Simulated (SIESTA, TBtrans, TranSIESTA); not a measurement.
# Transport through 11 atomic layers of InAs(001), As-terminated, between W(100) leads (relaxed at zero bias, lead layers held), part 2 of 4

Aim: how much does the transmission of 11 atomic layers of InAs(001), As-terminated, between W(100) leads (relaxed at zero bias, lead layers held) hang on the level of theory, and what does each level cost? The current runs along the third cell vector; the first and last atoms are layers of the leads.

SIESTA 5.4.2, TranSIESTA 5.4.2 and TBtrans 5.4.2; PBE, numerical atomic orbitals (DZP), PseudoDojo norm-conserving files converted to PSML; other levels are named step by step (the session's first sound run).

So far. Step 2 (Relaxing the channel): The path lists 10 of the run's 11 geometries; the energy of the last one is missing from the table. From the first geometry to the last the energy changes by -1.28 eV. Step 3 (One principal layer of the lead): SIESTA lists orbital radii in bohr. The longest on the lead's atoms, 6.68 bohr, is 3.54 Å, so two such orbitals overlap up to 7.07 Å; the nearest atoms of layers two apart are 8.26 Å apart.

### 4. Self-consistent junction, 0 V

This step: PBE, numerical atomic orbitals (DZP), PseudoDojo norm-conserving files converted to PSML; open system by non-equilibrium Green functions (TranSIESTA 5.4.2).

System of this step: 11 atomic layers of InAs(001), As-terminated, between W(100) leads as built, then relaxed. The cell holds 37 atoms: 26 W, 6 As and 5 In. Cell: a = 4.497 Å, b = 4.497 Å, c = 37.803 Å, α = 90.0°, β = 90.0°, γ = 90.0°. Regions: left electrode layer, 8 atoms (8 W); scattering region, 21 atoms (10 W, 6 As and 5 In); right electrode layer, 8 atoms (8 W). The structure's axis is c.

Now the junction itself. A periodic cycle gives a start, then the density is found from Green functions with open boundaries, summed on a complex contour that starts below the deepest valence shell.

File DEV.fdf:

```
SystemLabel DEV
NumberOfAtoms 37
NumberOfSpecies 3
%block ChemicalSpeciesLabel
  1 74 W
  2 33 As
  3 49 In
%endblock ChemicalSpeciesLabel
LatticeConstant 1.0 Ang
%block LatticeVectors
  4.497199 0.000000 0.000000
  0.000000 4.497199 0.000000
  0.000000 0.000000 37.803423
%endblock LatticeVectors
AtomicCoordinatesFormat Ang
%block AtomicCoordinatesAndAtomicSpecies
  0.000000 0.000000 0.795000 1
  2.248600 2.248600 0.795000 1
  2.248600 0.000000 2.385000 1
  0.000000 2.248600 2.385000 1
  0.000000 0.000000 3.975000 1
  2.248600 2.248600 3.975000 1
  2.248600 0.000000 5.565000 1
  0.000000 2.248600 5.565000 1
  0.000000 0.000000 7.121205 1
  2.248600 2.248600 7.201257 1
  2.248600 0.000000 8.709206 1
  0.000000 2.248600 8.666189 1
  0.000001 0.000000 10.086849 2
  2.248600 0.000000 11.980800 3
  2.248600 2.248600 13.552008 2
  0.000001 2.248599 15.101277 3
  0.000000 0.000000 16.608652 2
  2.248600 0.000000 18.106351 3
  2.248600 2.248600 19.604345 2
  0.000000 2.248600 21.110671 3
  0.000000 0.000000 22.657815 2
  2.248600 0.000000 24.224043 3
  2.248601 2.248600 26.113516 2
  2.248600 0.000001 27.496514 1
  0.000001 2.248600 27.538935 1
  0.000001 0.000001 29.006285 1
  2.248600 2.248600 29.086303 1
  2.248600 0.000001 30.645460 1
  0.000001 2.248600 30.646117 1
  0.000000 0.000000 32.238423 1
  2.248600 2.248600 32.238423 1
  2.248600 0.000000 33.828423 1
  0.000000 2.248600 33.828423 1
  0.000000 0.000000 35.418423 1
  2.248600 2.248600 35.418423 1
  2.248600 0.000000 37.008423 1
  0.000000 2.248600 37.008423 1
%endblock AtomicCoordinatesAndAtomicSpecies
XC.Functional GGA
XC.Authors PBE
PAO.BasisSize DZP
PAO.EnergyShift 0.01 Ry
PAO.SplitNorm 0.15
Mesh.Cutoff 300 Ry
ElectronicTemperature 300 K
Spin non-polarized
MaxSCFIterations 200
SCF.MustConverge true
SCF.DM.Tolerance 0.002
SCF.H.Tolerance 0.03 eV
TS.SCF.DM.Tolerance 0.0001
TS.SCF.H.Tolerance 2.205e-04 Ry
SCF.Mixer.Method Pulay
SCF.Mixer.Weight 0.05
SCF.Mixer.History 10
WriteMullikenPop 1
%block kgrid.MonkhorstPack
  6 0 0 0.0
  0 6 0 0.0
  0 0 2 0.0
%endblock kgrid.MonkhorstPack
%block TS.Elecs
  Left
  Right
%endblock TS.Elecs
%block TS.Elec.Left
  HS ELEC.TSHS
  DM-init bulk
  chemical-potential Left
  semi-inf-direction -A3
  electrode-position 1
  bulk true
  Eta 0.0001 eV
  Out-of-core true
  tbt.Out-of-core false
%endblock TS.Elec.Left
%block TS.Elec.Right
  HS ELEC.TSHS
  DM-init bulk
  chemical-potential Right
  semi-inf-direction +A3
  electrode-position end -1
  bulk true
  Eta 0.0001 eV
  Out-of-core true
  tbt.Out-of-core false
%endblock TS.Elec.Right
%block TS.ChemPots
  Left
  Right
%endblock TS.ChemPots
%block TS.ChemPot.Left
  mu V/2
  contour.eq
    begin
      C-Left
      T-Left
    end
%endblock TS.ChemPot.Left
%block TS.Contour.C-Left
  part circle
  from -100.0 eV + V/2 to -10 kT + V/2
  points 40
  method g-legendre
%endblock TS.Contour.C-Left
%block TS.Contour.T-Left
  part tail
  from prev to inf
  points 10
  method g-fermi
%endblock TS.Contour.T-Left
%block TS.ChemPot.Right
  mu -V/2
  contour.eq
    begin
      C-Right
      T-Right
    end
%endblock TS.ChemPot.Right
%block TS.Contour.C-Right
  part circle
  from -100.0 eV - V/2 to -10 kT - V/2
  points 40
  method g-legendre
%endblock TS.Contour.C-Right
%block TS.Contour.T-Right
  part tail
  from prev to inf
  points 10
  method g-fermi
%endblock TS.Contour.T-Right
TS.Elecs.Neglect.Principal true
TS.Contours.Eq.Pole 2.5 eV
%block TS.Contours.nEq
  neq
%endblock TS.Contours.nEq
%block TS.Contour.nEq.neq
  part line
  from -|V|/2 - 5 kT to |V|/2 + 5 kT
  delta 0.02 eV
  method mid-rule
%endblock TS.Contour.nEq.neq
Diag.ParallelOverK true
SaveElectrostaticPotential true
DM.UseSaveDM true
SolutionMethod transiesta
TS.Voltage 0 eV
TS.SCF.dQ.Converge false
TS.Contours.nEq.Eta 0.005 eV
```

The run is started by

```console
> OMP_NUM_THREADS=1 mpirun -n 4 siesta DEV.fdf > dzp.scf0.out
```

The program printed:

```text
[set-up: chosen lines alone; mixer, timer, moment and ruler lines and repeats of a warning are left out throughout]
                           *  WELCOME TO SIESTA  *
reinit: Reading from file DEV.fdf
reinit: System Label: DEV
Semicore shell(s) with  8 electrons included in the valence for W
Semicore shell(s) with 10 electrons included in the valence for As
Semicore shell(s) with 10 electrons included in the valence for In
# WARNING: This information might be incomplete!
siesta: System type = bulk
initatomlists: Number of atoms, orbitals, and projectors:     37   692  1030
redata: Spin configuration                          = none
redata: Mesh Cutoff                                 =   300.0000 Ry
redata: Max. number of SCF Iter                     =      200
Total number of electrons:   519.000000
siesta: k-grid: Number of k-points = 46
Electrode: Left has very few k-points in the semi-infinite direction, at least 20 is recommended.
ts: Voltage                                         =    0.0000 Volts
ts: Electronic temperature                          =  300.000000 K
ts: Solution method                                 =    BTD
ts:           >> Electrodes <<
ts: >> Left
ts:   Semi-infinite direction for electrode         = negative wrt. E3
ts:   Chemical shift                                =    0.000000 eV
ts:   Electronic temperature                        =  300.000000 K
ts:   Bulk H, S in electrode region                 =    T
ts: >> Right
ts:   Semi-infinite direction for electrode         = positive wrt. E3
ts:   Chemical shift                                =    0.000000 eV
ts:   Electronic temperature                        =  300.000000 K
ts:   Bulk H, S in electrode region                 =    T
ts:            >> Residual contour <<
ts:    Number of poles                              =   16
ts:          >> Equilibrium contour <<
 Left principal cell is perfect!
 Right principal cell is perfect!
Attempting to read DM, EDM from TSDE file... Failed...
Attempting to read DM from file... Failed...
transiesta: Initialization run using siesta
InitMesh: MESH = 48 x 48 x 400 = 921600
InitMesh: Mesh cutoff (required, used) =   300.000   309.428 Ry
[...]
iscf     Eharris(eV)        E_KS(eV)     FreeEng(eV)     dDmax    Ef(eV) dHmax(eV)
   scf:    1   -79607.194984   -79873.836837   -79873.864439  1.382231 -2.327569105.548637
   scf:    2   -71980.390358   -77591.048760   -77591.114909  0.573238 -0.470438559.343641
   scf:    3   -79798.334743   -79968.092431   -79968.120600  0.600979 -2.300654 20.797589
   scf:    4   -79970.512091   -79971.453287   -79971.483071  0.059741 -2.204883 15.910336
   scf:    5   -79974.770741   -79974.174245   -79974.205358  0.024730 -2.203828  8.783339
   scf:    6   -79970.577109   -79975.806340   -79975.846428  0.070615 -2.218123 23.268277
   scf:    7   -79980.939028   -79983.031640   -79983.064192  0.135599 -2.681134 12.167207
   scf:    8   -79983.408360   -79983.737503   -79983.762622  0.116196 -3.048776 18.506760
   scf:    9   -79988.803566   -79987.379011   -79987.407899  0.026944 -3.024735  4.325396
   scf:   10   -79969.937321   -79982.386764   -79982.418300  0.057538 -2.998355 24.107778
   scf:   11   -79988.806481   -79986.119330   -79986.151411  0.014273 -3.054730 13.707846
   scf:   12   -79987.316353   -79987.795162   -79987.825846  0.029172 -3.127310  2.091056
   scf:   13   -79987.876971   -79987.846345   -79987.876910  0.005046 -3.142721  1.323392
   scf:   14   -79987.853473   -79987.866041   -79987.896931  0.007058 -3.147545  0.794844
   scf:   15   -79987.862772   -79987.865371   -79987.896383  0.002999 -3.151749  1.009791
   scf:   16   -79987.874522   -79987.872931   -79987.903942  0.002031 -3.155530  0.224398
   scf:   17   -79987.872856   -79987.873392   -79987.904352  0.001081 -3.157430  0.199904
   scf:   18   -79987.873726   -79987.873834   -79987.904901  0.000784 -3.156827  0.081015
   scf:   19   -79987.874045   -79987.873962   -79987.905057  0.000705 -3.160026  0.050172
   scf:   20   -79987.873996   -79987.873988   -79987.905092  0.000465 -3.162225  0.015816
SCF Convergence by DM+H criterion
max |DM_out - DM_in|         :     0.0004646102
max |H_out - H_in|      (eV) :     0.0158158626
SCF cycle converged after 20 iterations
[...]
*  WELCOME TO TRANSIESTA  *
[...]
transiesta: Initializing bulk DM in electrodes.
[...]
transiesta: Charge distribution, target =    519.00000
Total charge                  [Q]  :    518.93557
Device                        [D]  :    290.85053
Left                          [E1] :   107.82076
Left                 / device [C1] :     4.07075
Right                         [E2] :   107.82076
Right                / device [C2] :     4.19352
Other                         [O]  :      4.17924
Excess charge                [dQ]  : -6.44324E-02
ts-q:         D        E1        C1        E2        C2         dQ
ts-q:  1543.826   107.821 -1077.982   107.821 -1419.368 -0.125E+04
[...]
iscf     Eharris(eV)        E_KS(eV)     FreeEng(eV)     dDmax    Ef(eV) dHmax(eV)
ts-scf:    1 12069054.030533  6347006.659646  6347006.659646********** -3.162225**********
ts-q:    61.671   107.821    -4.737   107.821     1.149 -0.241E+03
[... further lines left out ...]
ts-q:     0.205   107.821    -0.480   107.821    -0.219 -0.300E+03
ts-scf:   14    15766.607359     8613.912485     8613.912485 75.217167 -3.162225448.193542
ts-q:     0.164   107.821    -0.294   107.821    -0.229 -0.300E+03
ts-scf:   15     8629.409455     8743.385176     8743.385176  1.939432 -3.162225 50.444151
ts-q:     0.164   107.821    -0.293   107.821    -0.227 -0.300E+03
ts-scf:   16     8742.093254     8744.994140     8744.994140  0.020771 -3.162225 23.274973
ts-q:     0.163   107.821    -0.291   107.821    -0.225 -0.300E+03
ts-scf:   17     8744.667929     8747.405444     8747.405444  0.019340 -3.162225 26.710304
ts-q:     0.163   107.821    -0.295   107.821    -0.224 -0.300E+03
ts-scf:   18     8746.655307     8745.371697     8745.371697  0.042750 -3.162225 13.979625
ts-q:     0.165   107.821    -0.303   107.821    -0.221 -0.300E+03
ts-scf:   19     8744.384127     8741.131388     8741.131388  0.074925 -3.162225 28.880625
ts-q:     0.167   107.821    -0.313   107.821    -0.219 -0.300E+03
ts-scf:   20     8739.932215     8735.469671     8735.469671  0.093372 -3.162225 63.194336
ts-q:     0.162   107.821    -0.282   107.821    -0.228 -0.300E+03
ts-scf:   21     8738.907546     8751.834077     8751.834077  0.291878 -3.162225 70.699301
mix: Pulay -- inversion failed, > SVD [rank/size] 6 / 9
ts-q:     0.164   107.821    -0.297   107.821    -0.223 -0.300E+03
ts-scf:   22     8750.211859     8744.114329     8744.114329  0.142633 -3.162225  7.678169
ts-q:     0.164   107.821    -0.298   107.821    -0.223 -0.300E+03
ts-scf:   23     8744.223247     8743.714536     8743.714536  0.002854 -3.162225  0.032880
ts-q:     0.164   107.821    -0.298   107.821    -0.223 -0.300E+03
ts-scf:   24     8743.712185     8743.713490     8743.713490  0.000059 -3.162225  0.007756
ts-q:     0.164   107.821    -0.298   107.821    -0.223 -0.300E+03
ts-scf:   25     8743.712662     8743.715868     8743.715868  0.000016 -3.162225  0.000020
SCF Convergence by DM+H criterion
max |DM_out - DM_in|         :     0.0000164774
max |H_out - H_in|      (eV) :     0.0000198059
     Q(TS) - Q(dev)          :  -299.5365418263
SCF cycle converged after 25 iterations
[...]
siesta: E_KS(eV) =            22961.6661
[...]
Max 5115.328052    constrained
[...]
Max 5115.328052    constrained
[...]
transiesta: Charge distribution, target =    519.00000
Total charge                  [Q]  :    219.46346
Device                        [D]  :      0.16375
Left                          [E1] :   107.82076
Left                 / device [C1] :    -0.29775
Right                         [E2] :   107.82076
Right                / device [C2] :    -0.22331
Other                         [O]  :      4.17924
Excess charge                [dQ]  : -2.99537E+02
[...]
siesta: Final energy (eV):
siesta:  Band Struct. = -108699.280226
siesta:       Kinetic =    8768.857431
siesta:       Hartree = -633088.913455
siesta:         Edftu =       0.000000
siesta:       Eso     =       0.000000
siesta:    Ext. field =       0.000000
siesta:         Exch. =  -11261.455973
siesta:         Corr. =    -709.835869
siesta:     Bulk bias =       0.000000
siesta:   Exch.-corr. =  -11971.291842
siesta:  Ion-electron =  611369.753247
siesta:       Ion-ion =   47883.260730
siesta:       Ekinion =       0.000000
siesta: D3 dispersion =       0.000000
siesta:         Total =   22961.666111
ts:         E-dN  =       0.000000
ts:     Band Stru =     292.222004
ts:       Kinetic =       2.352390
ts:      Ion-elec =  605918.308045
ts:         Total =    8743.715868
siesta:         Fermi =      -3.162225
[...]
WARNING: BASIS_ENTHALPY and BASIS_HARRIS_ENTHALPY files are deprecated. They will be removed in future releases.
[...]
Job completed
Job completed
```

Run time: 11 min. Hardware: 4 MPI ranks of Arm Neoverse V2, shared host; peak memory 1.8 GiB.

The run finished; it serves as a test, and its numbers are not taken as the result.

The cycle met its tolerances with 300 electrons missing, so this case is not a sound solution and its transmission is not used. The charge balance is the check that shows it.

### 5. The junction at zero bias, case periodic cell

This step: PBE, numerical atomic orbitals (DZP), PseudoDojo norm-conserving files converted to PSML; periodic run of the junction (SIESTA 5.4.2).

Changed here: periodic cell. A periodic run needs no contour and no self-energies in its cycle; at zero bias it agrees with the open one where the leads screen well.

Edit DEV.fdf of step 4 so:

```diff
@@ -64,6 +64,4 @@
 SCF.MustConverge true
-SCF.DM.Tolerance 0.002
-SCF.H.Tolerance 0.03 eV
-TS.SCF.DM.Tolerance 0.0001
-TS.SCF.H.Tolerance 2.205e-04 Ry
+SCF.DM.Tolerance 0.0001
+SCF.H.Tolerance 0.001 eV
 SCF.Mixer.Method Pulay
@@ -161,5 +159,3 @@
 DM.UseSaveDM true
-SolutionMethod transiesta
-TS.Voltage 0 eV
-TS.SCF.dQ.Converge false
-TS.Contours.nEq.Eta 0.005 eV
+SolutionMethod diagon
+TS.HS.Save true
```

The run is started by

```console
> OMP_NUM_THREADS=1 mpirun -n 4 siesta DEV.fdf > periodic.scf0.out
```

The program printed:

```text
[...]
initatomlists: Number of atoms, orbitals, and projectors:     37   692  1030
siesta: k-grid: Number of k-points = 46
Attempting to read DM from file... Failed...
InitMesh: MESH = 48 x 48 x 400 = 921600
[...]
iscf     Eharris(eV)        E_KS(eV)     FreeEng(eV)     dDmax    Ef(eV) dHmax(eV)
[...]
scf:   26   -79987.874133   -79987.874128   -79987.905235  0.000066 -3.311212  0.001969
   scf:   27   -79987.874133   -79987.874130   -79987.905235  0.000037 -3.311179  0.001452
   scf:   28   -79987.874139   -79987.874135   -79987.905236  0.000061 -3.311135  0.001049
   scf:   29   -79987.874139   -79987.874137   -79987.905236  0.000040 -3.311109  0.000652
[...]
SCF Convergence by DM+H criterion
max |DM_out - DM_in|         :     0.0000400403
max |H_out - H_in|      (eV) :     0.0006518489
SCF cycle converged after 29 iterations
siesta:         Total =  -79987.874137
siesta:         Fermi =      -3.311109
Job completed
```

Run time: 7.2 min. Hardware: 4 MPI ranks; peak memory 1.8 GiB.

Counted from each run's Fermi level, the end layer's on-site energies lie 0.046 eV from those of the bulk electrode, a small step on average.

(Continued in part 3 of 4.)

[Logs are printed without paths, hosts, clocks, repeated set-up lines and the standing remarks that a program may print on its own settings, such as how far it seeks lower states.]

[Hosts, paths, dates, database ids (printed as entryN), source tags and the programs' standing remarks are cut or masked in the printed files.]

[The hand estimate by Mott's formula is printed only where it lies within 25 % of the full integral.]
